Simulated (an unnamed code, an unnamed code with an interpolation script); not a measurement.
## From a coarse GW mesh to bands everywhere: KRb2ScF6 (Fm-3m)

G0W0 gives levels on a mesh alone; what do the bands of KRb2ScF6 (Fm-3m) look like between the points?

Program: the unnamed code. Level of theory: LDA, Wannier functions and G0W0, plane waves, PAW. Results are calculated unless marked as measured.

**1. The structure**

The structure is cubic, space group Fm-3m (No. 225). The conventional cell has a = 9.019 Å, b = 9.019 Å, c = 9.019 Å, α = 90.00°, β = 90.00°, γ = 90.00°. Nearest to K lie 6 F at 2.53 Å. Nearest to Rb lie 12 F at 3.20 Å. Nearest to Sc lie 6 F at 1.98 Å. Nearest to F lie 1 Sc at 1.98 Å and 1 K at 2.53 Å and 4 Rb at 3.20 Å. Farther neighbours and most contacts between anions are not listed.

Coordinates:

```cif
data_structure
_symmetry_space_group_name_H-M 'Fm-3m'
_symmetry_Int_Tables_number 225
_cell_length_a 9.0190
_cell_length_b 9.0190
_cell_length_c 9.0190
_cell_angle_alpha 90.000
_cell_angle_beta 90.000
_cell_angle_gamma 90.000
_cell_volume 733.63
loop_
_atom_site_label
_atom_site_type_symbol
_atom_site_symmetry_multiplicity
_atom_site_Wyckoff_symbol
_atom_site_fract_x
_atom_site_fract_y
_atom_site_fract_z
_atom_site_occupancy
K1 K 4 b 0.50000 0.00000 0.00000 1
Rb1 Rb 8 c 0.25000 0.75000 0.75000 1
Sc1 Sc 4 a 0.00000 0.00000 0.00000 1
F1 F 24 e 0.22000 0.00000 0.00000 1
```

The cell and positions come from the Crystallography Open Database and are kept as given unless a step says otherwise.

**2. LDA bands**

Levels along a band path, at the cheap level, show where the edges lie and whether the meshes to come will hold them.

This step: DFT, LDA, plane waves, PAW; PAW set soft_1.

The input, input.yaml:

```yaml
crystal:
  lattice:
    - [0.0, 4.5095, 4.5095]
    - [4.5095, 0.0, 4.5095]
    - [4.5095, 4.5095, 0.0]
  atoms:
    - { symbol: K, position: [0.5, 0.5, 0.5] }
    - { symbol: Rb, position: [0.25, 0.25, 0.25] }
    - { symbol: Rb, position: [0.75, 0.75, 0.75] }
    - { symbol: Sc, position: [0.0, 0.0, 0.0] }
    - { symbol: F, position: [0.78, 0.22, 0.22] }
    - { symbol: F, position: [0.22, 0.78, 0.22] }
    - { symbol: F, position: [0.22, 0.78, 0.78] }
    - { symbol: F, position: [0.78, 0.22, 0.78] }
    - { symbol: F, position: [0.22, 0.22, 0.78] }
    - { symbol: F, position: [0.78, 0.78, 0.22] }
kpoints:
  mp_grid: { grid: [4, 4, 4] }
  band_path:
    path:
      - [[0.0, 0.0, 0.0], [0.5, 0.0, 0.5], [0.625, 0.25, 0.625]]
      - [[0.375, 0.375, 0.75], [0.0, 0.0, 0.0], [0.5, 0.5, 0.5], [0.5, 0.25, 0.75], [0.5, 0.0, 0.5]]
    npoints: 10
hamiltonian:
  xc: lda
  pseudopotentials: { kind: paw, paw: { folder: soft_1 }, xc_functional: pbe }
scf:
  occupations: { method: fermi_dirac, width: 0.02 }
  n_extra_bands: 97
output:
  eigenvalues: true
  forces: true
  stress: true
  fatbands: true
  write_density: true
  write_potential: true
  elf: true
  volumetric_format: npy
```

Run with:

```bash
dft run input.yaml --threads 2 --pin off --max-ram 92160MiB --backend cuda --events-out ev --progress --plain --runs-dir out --devices 1 --max-vram 13GiB
```

Numbers of over 12 decimals in the logs are rounded to 6 here.

The log of the run:

```text
scf.n_extra_bands = 97 over 40 filled bands (N_el = 80.0): the run solves 137 bands
GPUs: using 1 of 1 available (devices: 1).
Engine: dft, x86_64-unknown-linux-gnu
Pseudopotentials: kind: paw
Pseudopotential: K, paw, valence charge 9, recommended cutoff 420 eV (normal), soft_1/K.paw
Pseudopotential: Rb, paw, valence charge 9, recommended cutoff 420 eV (normal), soft_1/Rb.paw
Pseudopotential: Sc, paw, valence charge 11, recommended cutoff 420 eV (normal), soft_1/Sc.paw
Pseudopotential: F, paw, valence charge 7, recommended cutoff 420 eV (normal), soft_1/F.paw
Functional definition: SPW92
  exchange = slater_x
  correlation = pw_c
device memory: the entry about to start is reckoned to put 4.4 GiB on a device that reports 52.5 GiB free (of which the cap on the GPU budget leaves the run 13.0 GiB)
GPU FFT provider: cuFFT
GPU libraries: cuBLAS 13.8.2, cuFFT 12.4.0, cuSOLVER 12.3.4
Crystal: 10 atoms, lattice volume = 183.407 Å³
Basis set: ecut = 420 eV, 3647 PW (Γ)
Bands: 137, of which v1, the nominal top of the filled ones, is band 40 counted from 1 (39 counted from 0)
Symmetry: 48 space group operations
Space group: Fm-3m (ITA 225), of the structure as read, at distance tolerance 5.7e-5 Å
k-points: 8 of 64
Non-local potential: K, projectors of the file, l = 0: 3, l = 1: 2, l = 2: 2
Non-local potential: Rb, projectors of the file, l = 0: 3, l = 1: 2, l = 2: 2
Non-local potential: Sc, projectors of the file, l = 0: 3, l = 1: 2, l = 2: 3, l = 3: 1
Non-local potential: F, projectors of the file, l = 0: 2, l = 1: 2, l = 2: 1
PAW form: soft (Blöchl's): semilocal exchange-correlation on the pseudo side does not see the compensation charge
PAW frozen core: K, regenerated for the run's functional, and the local potential with it (the file was generated under x = pbe(κ = 0.804, μ = 0.219515), c = pbe(β = 0.066725))
PAW frozen core: Rb, regenerated for the run's functional, and the local potential with it (the file was generated under x = pbe(κ = 0.804, μ = 0.219515), c = pbe(β = 0.066725))
PAW frozen core: Sc, regenerated for the run's functional, and the local potential with it (the file was generated under x = pbe(κ = 0.804, μ = 0.219515), c = pbe(β = 0.066725))
PAW frozen core: F, regenerated for the run's functional, and the local potential with it (the file was generated under x = pbe(κ = 0.804, μ = 0.219515), c = pbe(β = 0.066725))
PAW one-centre angular grid: K, 110 points (default); XC on 64 Gauss nodes
PAW one-centre angular grid: Rb, 110 points (default); XC on 64 Gauss nodes
PAW one-centre angular grid: Sc, 590 points (default); XC on 64 Gauss nodes
PAW one-centre angular grid: F, 110 points (default); XC on 64 Gauss nodes
Initial density: superposition of atomic densities (chi_scale 0.1, normalization cell, long waves kept (reshape's long-wave potential 0.03 eV rms))
Initial wavefunctions: pseudopotential atomic-orbital guess
GPU buffer pool allocated for 91125 grid points (all kernels)
GPU transforms: local potential and band sums: pruned to the plane-wave sphere, on 45×45×45
Functional: x = slater, c = lda
SCF iter   1: F=—  HF=-14716.644169 eV  |F-HF|=—  |Δ(HF+E_count)|=         —  Δρ=1.61e-1  dr2=4.12e1  ethr=3.10e-3  ⟨swp⟩=5.9  Hψ=5623  notcnv=0  defer=370
preconditioner: auto → Resta (q_TF=auto, 2.376 Å⁻¹)  ε∞=1.7  [insulator: Δε(μ)=3.238 eV  Ē_g=27.216 eV  σ=0.020 eV  W_gap=1.00  n_scr=50 (ndim 8)  ℏωp=22.3 eV  f_vac=0.000  D(μ)=0.00/eV (n_scr^D=0)  ε∞_Penn≈1.7]
SCF iter   2: F=—  HF=-14708.160744 eV  |F-HF|=—  |Δ(HF+E_count)|=    8.48e0  Δρ=6.18e-2  dr2=7.97e0  ethr=3.10e-3  ⟨swp⟩=2.0  Hψ=1612  notcnv=0  defer=740
SCF iter   3: F=—  HF=-14706.022857 eV  |F-HF|=—  |Δ(HF+E_count)|=    2.14e0  Δρ=1.37e-2  dr2=5.20e-1  ethr=3.10e-3  ⟨swp⟩=2.9  Hψ=758  notcnv=0  defer=740
SCF iter   4: F=—  HF=-14705.843165 eV  |F-HF|=—  |Δ(HF+E_count)|=   1.80e-1  Δρ=1.57e-3  dr2=3.87e-3  ethr=6.50e-4  ⟨swp⟩=2.0  Hψ=1299  notcnv=0  defer=741
SCF iter   5: F=—  HF=-14705.843017 eV  |F-HF|=—  |Δ(HF+E_count)|=   1.49e-4  Δρ=3.47e-4  dr2=1.42e-4  ethr=4.83e-6  ⟨swp⟩=2.2  Hψ=676  notcnv=0  defer=741
SCF iter   6: F=—  HF=-14705.842880 eV  |F-HF|=—  |Δ(HF+E_count)|=   1.37e-4  Δρ=6.02e-5  dr2=6.61e-6  ethr=1.77e-7  ⟨swp⟩=3.0  Hψ=710  notcnv=0  defer=741
SCF iter   7: F=—  HF=-14705.843129 eV  |F-HF|=—  |Δ(HF+E_count)|=   2.49e-4  Δρ=9.33e-6  dr2=1.48e-7  ethr=8.26e-9  ⟨swp⟩=2.0  Hψ=491  notcnv=0  defer=741
SCF iter   8: F=-14705.843129 eV  HF=-14705.843129 eV  |F-HF|=5.30e-9  |Δ(HF+E_count)|=   1.71e-8  Δρ=2.51e-6  dr2=9.10e-9  ethr=1.25e-10  ⟨swp⟩=19.0  Hψ=10514  notcnv=0
SCF 1 converged in 8 iterations: F = -14705.843129 eV  dr2 = 9.10e-9
[...]
device memory: the entry about to start is reckoned to put 3.3 GiB on a device that reports 49.7 GiB free (of which the cap on the GPU budget leaves the run 13.0 GiB)
NSCF: frozen V_eff on 62 k-points
SCF converged after 8 iterations
Free energy (F): -14705.843129 eV
Harris-Foulkes:  -14705.843129 eV  (|F-HF|=5.30e-9)
Internal energy: -14705.843129 eV  (E = F + TS)
E sigma→0 (E₀):  -14705.843129 eV
Fermi energy:    4.260945 eV
--- Per-component energies (eV) ---
  E_band       = -674.342521
  E_kinetic    = 2004.735218
  E_local      = -6834.810441  (includes V_loc(G=0)·N_el)
  E_nonlocal   = 1075.880013
  E_hartree    = 2462.186982
  E_xc         = -918.509163
  E_vxc        = -1116.096666  (∫ρ·V_xc dr)
  E_paw        = -7891.625806  (= ΣΔE_a)
  E_vpaw       = -728.436261  (= ΣTr[D̂ρ^β])
  E_aug_tail   = 0.004256  (compensation charges beyond the density's cutoff)
  E_ewald      = -4605.488640
  E_core_change = 1.784451  (= ΣΔE_core)
  E_smearing   = -0.000000  (= −TS)
  E_closure    = -0.000000  (closes the sum)
  Σ components = -14705.843129   (vs F -14705.843129, Δ=0.00e0)
--- Forces (eV/Å), atoms counted from 1 ---
  atom   1  K      0.00000000     0.00000000     0.00000000
  atom   2  Rb    -0.00000000     0.00000000     0.00000000
  atom   3  Rb    -0.00000000     0.00000000     0.00000000
  atom   4  Sc     0.00000000    -0.00000000     0.00000000
  atom   5  F      0.30598106    -0.00000000     0.00000000
  atom   6  F     -0.00000000     0.30598106    -0.00000000
  atom   7  F     -0.30598106     0.00000000    -0.00000000
  atom   8  F     -0.00000000    -0.30598106     0.00000000
  atom   9  F      0.00000000    -0.00000000     0.30598106
  atom  10  F     -0.00000000     0.00000000    -0.30598106
  max |Σ_I F_I| component: 2.22e-16 eV/Å
--- Stress (GPa, compression-positive) ---
       -2.217676      -0.000000      -0.000000
       -0.000000      -2.217676       0.000000
       -0.000000       0.000000      -2.217676
  P = ⅓ Tr σ = -2.2177 GPa (-22.177 kbar)
--- Band table (eV; the first three rows and the last of 8) ---
  k-point 0: bands = [... 36 lower, 0.9143, 1.1192, 1.1192, 1.1192, 7.3500, 8.6047, 8.6047, 8.6047, ... 93 higher]
  k-point 1: bands = [... 36 lower, 0.8281, 1.0629, 1.0629, 1.0806, 7.9626, 8.6669, 8.6669, 8.6763, ... 93 higher]
  k-point 2: bands = [... 36 lower, 0.7439, 1.0045, 1.0045, 1.0338, 8.7272, 8.7272, 8.7284, 9.2908, ... 93 higher]
  k-point 7: bands = [... 36 lower, 0.7920, 0.8644, 1.0147, 1.0147, 8.7274, 8.7274, 8.7977, 9.8074, ... 93 higher]
```

Wall time 15 s (1 × NVIDIA H100 80GB HBM3 (shared by 6 runs) with 2 threads of AMD EPYC 7R13 (Zen 3), shared host); peak memory 1.1 GiB; 24 s of CPU time.

In the SCF lines HF is the Harris–Foulkes energy and dr2 the Hartree energy of the density residual, in eV; the loop may stop once dr2 is under the threshold and the program's other checks hold. Hψ counts applications of the Hamiltonian.

This step gave:

```
pressure             : -2.218 GPa
filled bands         : 40
gap                  : 6.231 eV
valence top at       : Γ
conduction bottom at : Γ
least direct gap     : 6.231 eV
```

The gap is direct, at Γ.

Electronic bands along the path, in eV, zero at the top of the highest nominally filled band:

| point | band 37 | band 38 | band 39 | band 40 | band 41 | band 42 | band 43 | band 44 |
| --- | --- | --- | --- | --- | --- | --- | --- | --- |
| Γ | -0.20 | 0.00 | 0.00 | 0.00 | 6.23 | 7.49 | 7.49 | 7.49 |
| halfway | -0.23 | -0.11 | -0.11 | -0.01 | 7.01 | 7.51 | 7.60 | 7.60 |
| X | -0.25 | -0.25 | -0.25 | -0.01 | 7.52 | 7.68 | 7.68 | 8.17 |
| halfway | -0.28 | -0.24 | -0.24 | -0.02 | 7.54 | 7.67 | 7.67 | 8.25 |
| U | -0.33 | -0.21 | -0.20 | -0.05 | 7.57 | 7.66 | 7.66 | 8.47 |
| jump to K | -0.33 | -0.21 | -0.20 | -0.05 | 7.57 | 7.66 | 7.66 | 8.47 |
| halfway | -0.25 | -0.09 | -0.07 | -0.05 | 7.11 | 7.56 | 7.57 | 7.59 |
| Γ | -0.20 | 0.00 | 0.00 | 0.00 | 6.23 | 7.49 | 7.49 | 7.49 |
| halfway | -0.29 | -0.06 | -0.06 | -0.04 | 6.84 | 7.55 | 7.55 | 7.56 |
| L | -0.38 | -0.11 | -0.11 | -0.09 | 7.61 | 7.61 | 7.61 | 8.17 |
| halfway | -0.36 | -0.17 | -0.11 | -0.10 | 7.61 | 7.61 | 7.65 | 8.35 |
| W | -0.33 | -0.25 | -0.10 | -0.10 | 7.61 | 7.61 | 7.68 | 8.69 |
| halfway | -0.28 | -0.25 | -0.20 | -0.03 | 7.55 | 7.66 | 7.68 | 8.32 |
| X | -0.25 | -0.25 | -0.25 | -0.01 | 7.52 | 7.68 | 7.68 | 8.17 |

Electrostatic potential energy in the ac plane of the conventional cell at fractional y = 0.000, with atoms of K and Sc and F within 0.2 Å of it. With pseudopotentials it is smooth inside the atoms' cores, unlike the true potential.

Ten even steps from '_' (-44 eV) to '@' (9 eV), each cell a mean:
```
__..++%%--..::##@@@@**::__..==%%@@@@==..::**##--__
::==##@@%%**##@@@@@@%%++--==##%%@@@@%%**##@@%%**--
##%%@@@@@@@@@@@@@@@@@@%%%%%%@@@@@@@@@@@@@@@@@@%%##
==##@@@@@@@@@@@@@@@@@@@@@@@@@@@@@@@@@@@@@@@@@@@@++
__--@@@@@@@@@@@@@@@@@@@@%%%%@@@@@@@@@@@@@@@@@@**..
__--@@@@@@@@@@@@@@@@@@++::--%%@@@@@@@@@@@@@@@@**..
==##@@@@@@@@@@@@@@@@%%--__..**@@@@@@@@@@@@@@@@@@++
@@@@@@@@@@@@@@@@@@@@@@==..::##@@@@@@@@@@@@@@@@@@@@
@@@@@@@@@@@@@@@@@@@@@@%%####@@@@@@@@@@@@@@@@@@@@@@
**##%%@@@@@@@@@@@@@@%%**++**##@@@@@@@@@@@@@@@@%%**
..--##@@@@%%==--**%%**::....==%%%%==--**@@@@%%++::
__..**@@@@**..__--##++______::##++..__--%%@@##--__
__::**@@@@##::..==%%++..____--##**::..==@@@@%%==__
--++%%@@@@@@##**%%@@##==::--**%%@@##**%%@@@@%%**==
%%%%@@@@@@@@@@@@@@@@@@%%####%%@@@@@@@@@@@@@@@@@@%%
@@@@@@@@@@@@@@@@@@@@@@##==++@@@@@@@@@@@@@@@@@@@@@@
%%@@@@@@@@@@@@@@@@@@@@--__..**@@@@@@@@@@@@@@@@@@%%
::++@@@@@@@@@@@@@@@@@@--__..**@@@@@@@@@@@@@@@@##--
__--%%@@@@@@@@@@@@@@@@##==++@@@@@@@@@@@@@@@@@@**..
..++@@@@@@@@@@@@@@@@@@@@@@@@@@@@@@@@@@@@@@@@@@##::
##%%@@@@@@@@@@@@@@@@@@@@@@@@@@@@@@@@@@@@@@@@@@@@##
++**%%@@@@@@@@@@@@@@%%##****%%@@@@@@@@@@@@@@@@##**
..--**%%**--==%%@@@@##--..::++%%@@@@**--==%%%%==..
____++##::__..**@@%%++..____--##@@%%--__..++##::__
```
Columns run along a (9.0 Å; values clipped at the 3rd and 97th percentile), rows up along c (9.0 Å), edges of the conventional cell, whose origin can differ from the input's. Atoms in or near the plane, at fractional coordinates: K at (0.50, 0.00), K at (0.00, 0.50), Sc at (0.00, 0.00), Sc at (0.50, 0.50), F at (0.22, 0.00), F at (0.72, 0.50), F at (0.78, 0.00), F at (0.28, 0.50), F at (0.00, 0.22), F at (0.50, 0.72), F at (0.50, 0.28), F at (0.00, 0.78).

ELF in the ac plane of the conventional cell at fractional y = 0.000, with atoms of K and Sc and F within 0.2 Å of it. It is the smooth field of the valence electrons, not physical close to the nuclei.

Values, 13 rows by 16 columns, each cell a mean:
```
0.52 0.32 0.55 0.74 0.75 0.24 0.49 0.82 0.82 0.68 0.15 0.66 0.74 0.69 0.26 0.52
0.43 0.22 0.15 0.37 0.31 0.06 0.10 0.30 0.33 0.16 0.03 0.24 0.39 0.21 0.14 0.39
0.69 0.67 0.16 0.02 0.01 0.04 0.32 0.60 0.63 0.43 0.09 0.01 0.02 0.07 0.53 0.74
0.73 0.57 0.13 0.01 0.01 0.08 0.57 0.74 0.69 0.70 0.19 0.01 0.01 0.06 0.45 0.72
0.24 0.11 0.02 0.13 0.23 0.12 0.25 0.53 0.56 0.35 0.09 0.21 0.18 0.03 0.07 0.21
0.80 0.58 0.11 0.59 0.74 0.61 0.18 0.46 0.49 0.24 0.46 0.74 0.69 0.20 0.39 0.79
0.74 0.75 0.18 0.72 0.66 0.71 0.35 0.50 0.38 0.43 0.61 0.66 0.77 0.29 0.56 0.80
0.70 0.44 0.08 0.49 0.68 0.50 0.13 0.37 0.42 0.16 0.36 0.66 0.60 0.14 0.30 0.67
0.29 0.16 0.03 0.06 0.11 0.06 0.35 0.67 0.67 0.49 0.10 0.10 0.09 0.02 0.11 0.26
0.74 0.65 0.17 0.01 0.00 0.09 0.57 0.75 0.71 0.69 0.19 0.01 0.00 0.07 0.52 0.76
0.71 0.61 0.12 0.04 0.03 0.03 0.21 0.43 0.46 0.29 0.05 0.02 0.04 0.06 0.46 0.73
0.38 0.15 0.23 0.53 0.46 0.10 0.17 0.47 0.51 0.29 0.05 0.36 0.54 0.35 0.12 0.33
0.45 0.39 0.59 0.70 0.76 0.27 0.54 0.82 0.77 0.73 0.17 0.70 0.70 0.70 0.32 0.54
```
Columns run along a (9.0 Å), rows up along c (9.0 Å), edges of the conventional cell, whose origin can differ from the input's. Atoms in or near the plane, at fractional coordinates: K at (0.50, 0.00), K at (0.00, 0.50), Sc at (0.00, 0.00), Sc at (0.50, 0.50), F at (0.22, 0.00), F at (0.72, 0.50), F at (0.78, 0.00), F at (0.28, 0.50), F at (0.00, 0.22), F at (0.50, 0.72), F at (0.50, 0.28), F at (0.00, 0.78).

(Continued in part 2 of 3.)

[Paths, hosts, dates, memory and timing lines, banners, echoed tables and standing remarks are left out of the program output.]

[Logs are printed without paths, hosts, clocks, repeated set-up lines and the standing remarks that a program may print on its own settings, such as how far it seeks lower states.]

[Runs of the session that timed out or met a known fault of the program may be left out.]

[Hosts, paths, dates, database ids (printed as entryN), source tags and the programs' standing remarks are cut or masked in the printed files.]
